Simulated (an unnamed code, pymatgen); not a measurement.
# Powder indexing, worked

A single-phase powder gives the lines below with X-rays of λ = 1 Å. Its formula is SrB4Au3. Its calculated density is 10.01 g/cm³.

Calculated pattern (pymatgen): kinematic powder X-ray diffraction, neutral independent atoms without anomalous dispersion, Lorentz-polarisation factor of an unpolarised beam without monochromator, isotropic B of 0.65 Å² (Au), 0.93 Å² (Sr) and 1.17 Å² (B). Listed are lines of intensity 1 or more between 0° and 45°, the first 20.

2θ in degrees (relative intensity): 8.869 (8.4), 13.346 (4.4), 16.046 (6.1), 17.792 (1.2), 18.917 (69), 20.927 (1.9), 22.306 (100), 26.082 (1.6), 26.877 (33), 28.355 (1.8), 30.073 (1.0), 30.120 (1.2), 31.459 (2.2), 32.419 (1.0), 33.031 (1.4), 35.200 (53), 36.032 (5.7), 38.375 (11), 41.003 (17), 43.118 (13)

Find the lattice, the cell and the symmetry.

A cell with tetragonal axes accounts for every line: 1/d² = (h² + k²)/a² + l²/c². Least squares over the listed lines gives 1/a² = 0.054010 and 1/c² = 0.023914 Å⁻².

| 2θ (°) | 1/d² obs | hkl | 1/d² calc |
| --- | --- | --- | --- |
| 8.869 | 0.02391 | 001 | 0.02391 |
| 13.346 | 0.05401 | 100 | 0.05401 |
| 16.046 | 0.07792 | 101 | 0.07792 |
| 17.792 | 0.09566 | 002 | 0.09566 |
| 18.917 | 0.10802 | 110 | 0.10802 |
| 20.927 | 0.13193 | 111 | 0.13193 |
| 22.306 | 0.14966 | 102 | 0.14967 |
| 26.082 | 0.20367 | 112 | 0.20368 |
| 26.877 | 0.21604 | 200 | 0.21604 |
| 28.355 | 0.23996 | 201 | 0.23995 |
| 30.073 | 0.26922 | 103 | 0.26923 |
| 30.120 | 0.27005 | 210 | 0.27005 |
| 31.459 | 0.29397 | 211 | 0.29396 |
| 32.419 | 0.31170 | 202 | 0.31170 |
| 33.031 | 0.32325 | 113 | 0.32324 |
| 35.200 | 0.36571 | 212 | 0.36571 |
| 36.032 | 0.38262 | 004 | 0.38262 |
| 38.375 | 0.43207 | 220 | 0.43208 |
| 41.003 | 0.49065 | 114 | 0.49064 |
| 43.118 | 0.54010 | 310 | 0.54010 |

Cell: a = 4.3029 Å, c = 6.4666 Å; volume 119.7 Å³.

In the true structure no condition holds for general hkl: the lattice is primitive. The space group sets no further condition on zones or rows. Absences alone leave P4, P-4, P4/m, P422, P4mm, P-42m, P-4m2 and P4/mmm; intensities must choose among them.

Z = ρV/(1.6605 M) = 10.01 × 119.7/(1.6605 × 721.76) = 1.00, so Z = 1.

The pattern was computed from this structure, SrB4Au3, P4/mmm (no. 123):

```
site  atom    x    y       z
  1a    Au    0    0       0
  2h    Au  1/2  1/2  0.7489
  1b    Sr    0    0     1/2
  4i     B  1/2    0  0.8655
```

A made-up structure: cell and coordinates come from a PBE relaxation of a made-up starting structure.

Wall times of the underlying runs (SrB4Au3), all on 4 threads of Arm Neoverse V1, shared host:

| program | run | level | atoms | k-mesh | cutoff | wall time |
| --- | --- | --- | --- | --- | --- | --- |
| pymatgen | X-ray powder pattern | – | – | – | – | 1.4 s |
| unnamed code | cell relaxation | PBE | 8 | 7×7×4 | 420 eV | 38 s |

[Logs are printed without paths, hosts, clocks, repeated set-up lines and the standing remarks that a program may print on its own settings, such as how far it seeks lower states.]

[A formula made up here can match a known compound.]
